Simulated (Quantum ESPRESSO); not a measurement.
# Slabs with a dipole: sawtooth correction against open boundaries, 12 covered surfaces

A covered slab has two vacuum levels. Do the two ways of removing the images' field give the same step, and what does each cost?

Set-up. Quantum ESPRESSO 7.5 (pw.x, pp.x): slabs at the tabulated lattice constant, outer layers relaxed under PBE by the unnamed code (PAW) or by pw.x, 16 to 19 Å of vacuum, cold smearing of 0.02 Ry, SCF threshold 1e-7 Ry, k-spacings of 0.17 to 0.35 Å⁻¹ (2π included); slabs of magnetic metals were started with moments, and † marks those that keep one. The work function is the vacuum level of the electrostatic potential less the Fermi level. PBE, GBRV. One run uses tefield and dipfield with eamp = 0, which switches symmetry off; the other uses ESM with bc1, which keeps it. Some slabs were also run with no correction.

What came out:

| surface | dipole (e Å) | step, sawtooth (eV) | step, ESM (eV) | CPU time, sawtooth over ESM | vacuum slope uncorrected (eV/Å) |
| --- | --- | --- | --- | --- | --- |
| Al(111), 5 layers + Se on top | −0.0190 | +0.48 | +0.51 | 1.2 | 0.037 |
| Na(110), 5 layers + N on longbridge, sunk into the top layer | −0.0326 | +0.47 | +0.46 | 1.0 | - |
| Al(111), 5 layers + Si on hcp | −0.0179 | +0.46 | +0.50 | 1.3 | 0.035 |
| Fe(100), 5 layers + S on hollow † ‡ | −0.0192 | +0.42 | +0.75 | 1.8 | 0.051 |
| K(110), 5 layers + Li on hollow | −0.0427 | +0.40 | +0.38 | 1.3 | 0.034 |
| Sc(0001), 4 layers + Zn on top | −0.0167 | +0.32 | +0.30 | 2.8 | 0.025 |
| Mo(100), 5 layers + Ga on top | −0.0174 | +0.32 | +0.32 | 0.5 | - |
| Mg(0001), 4 layers + Zn on top | −0.0150 | +0.30 | +0.32 | 1.3 | 0.024 |
| Hf(0001), 4 layers + Ga on fcc | −0.0132 | +0.27 | +0.24 | 1.2 | 0.019 |
| Nb(110), 5 layers + Si on top | −0.0106 | +0.25 | +0.27 | 0.8 | 0.019 |
| Ta(100), 5 layers + Al on top | −0.0144 | +0.24 | +0.25 | 1.3 | - |
| Cu(100), 5 layers + P on bridge | −0.0085 | +0.24 | +0.20 | 1.6 | 0.015 |

**Answer.** The steps agree within 0.045 eV on average and 0.33 eV at worst (Fe(100), 5 layers + S on hollow † ‡). By hand, the step is −180.95 p/A: for Al(111), 5 layers + Se on top, −180.95 × −0.0190 / 7.102 = +0.48 eV. The sawtooth run takes 1.3 times ESM's CPU time in the median (range 0.5 to 2.8). It solves more k-points, but its median iteration count is 36 against ESM's 45. Without a correction the step is spread over the vacuum as a slope, 1.7 to 2.8 times the step divided by the cell's height, since the metal itself carries none of it.

Caveats: Full 1×1 overlayers on one site are model structures. The bare face is held at bulk places. ‡ marks slabs whose two runs ended in unlike magnetic states or over 0.05 eV apart in energy; there the step compares two states, not two corrections. CPU times come from shared hosts of several kinds and are rough.

Wall times in the study that this comes from, which may hold more runs than are used here, on shared hosts:

| program | run | level | formula | atoms | k-mesh | cutoff | hardware | runs | wall time |
| --- | --- | --- | --- | --- | --- | --- | --- | --- | --- |
| Quantum ESPRESSO's pw.x | SCF | PBE | Al5Se; Al5Si | 6 | 12×12×1 | 40 Ry | 2 MPI ranks of Arm Neoverse V2 | 4 | 75 to 95 s each |
| Quantum ESPRESSO's pp.x | post-processing | PBE | Al5Se; Al5Si | 6 | – | – | 2 MPI ranks of Arm Neoverse V2 | 2 | 0.94 to 0.99 s each |
| Quantum ESPRESSO's pp.x | post-processing (altered settings) | PBE | Al5Se; Al5Si | 6 | – | – | 2 MPI ranks of Arm Neoverse V2 | 2 | 0.94 to 0.95 s each |
| Quantum ESPRESSO's pw.x | SCF | PBE | Na5N | 6 | 8×8×1 | 40 Ry | 2 MPI ranks of AMD EPYC 9R45 (Zen 5) | 2 | 3.4 to 3.8 min each |
| Quantum ESPRESSO's pp.x | post-processing | PBE | Na5N | 6 | – | – | 2 MPI ranks of AMD EPYC 9R45 (Zen 5) | 1 | 2.3 s |
| Quantum ESPRESSO's pw.x | SCF | PBE, spin-polarised | Fe5S | 6 | 8×8×1 | 40 Ry | 4 MPI ranks of Arm Neoverse N1 | 2 | 8.8 to 16 min each |
| Quantum ESPRESSO's pp.x | post-processing | PBE | Fe5S | 6 | – | – | 4 MPI ranks of Arm Neoverse N1 | 1 | 1.5 s |
| Quantum ESPRESSO's pp.x | post-processing (altered settings) | PBE | Fe5S | 6 | – | – | 4 MPI ranks of Arm Neoverse N1 | 1 | 1.3 s |
| Quantum ESPRESSO's pw.x | SCF | PBE | various | 5 to 6 | 6×6×1 to 12×12×1 | 40 Ry | 4 MPI ranks of Arm Neoverse V2 | 8 | 97 s to 9.2 min each |
| Quantum ESPRESSO's pp.x | post-processing | PBE | various | 5 to 6 | – | – | 4 MPI ranks of Arm Neoverse V2 | 4 | 0.89 to 1.2 s each |
| Quantum ESPRESSO's pp.x | post-processing (altered settings) | PBE | K5Li; Sc4Zn; Cu5P | 5 to 6 | – | – | 4 MPI ranks of Arm Neoverse V2 | 3 | 0.88 to 1.1 s each |
| Quantum ESPRESSO's pw.x | SCF | PBE | GaMo5; Mg4Zn; Hf4Ga | 5 to 6 | 8×8×1 to 12×12×1 | 40 Ry | 4 MPI ranks of Arm Neoverse V1 | 6 | 4.2 to 17 min each |
| Quantum ESPRESSO's pp.x | post-processing | PBE | GaMo5; Mg4Zn; Hf4Ga | 5 to 6 | – | – | 4 MPI ranks of Arm Neoverse V1 | 3 | 1.1 to 1.2 s each |
| Quantum ESPRESSO's pp.x | post-processing (altered settings) | PBE | Mg4Zn; Hf4Ga | 5 | – | – | 4 MPI ranks of Arm Neoverse V1 | 2 | 1 to 1.2 s each |
| Quantum ESPRESSO's pw.x | SCF | PBE | Nb5Si | 6 | 10×10×1 | 40 Ry | 4 MPI ranks of Intel Xeon Platinum 8559C (Emerald Rapids) | 2 | 86 s to 1.8 min each |
| Quantum ESPRESSO's pp.x | post-processing | PBE | Nb5Si | 6 | – | – | 4 MPI ranks of Intel Xeon Platinum 8559C (Emerald Rapids) | 1 | 1.2 s |
| Quantum ESPRESSO's pp.x | post-processing (altered settings) | PBE | Nb5Si | 6 | – | – | 4 MPI ranks of Intel Xeon Platinum 8559C (Emerald Rapids) | 1 | 1.4 s |

Each time is that of one step. Some steps read the files of earlier runs, which need not all be listed here.
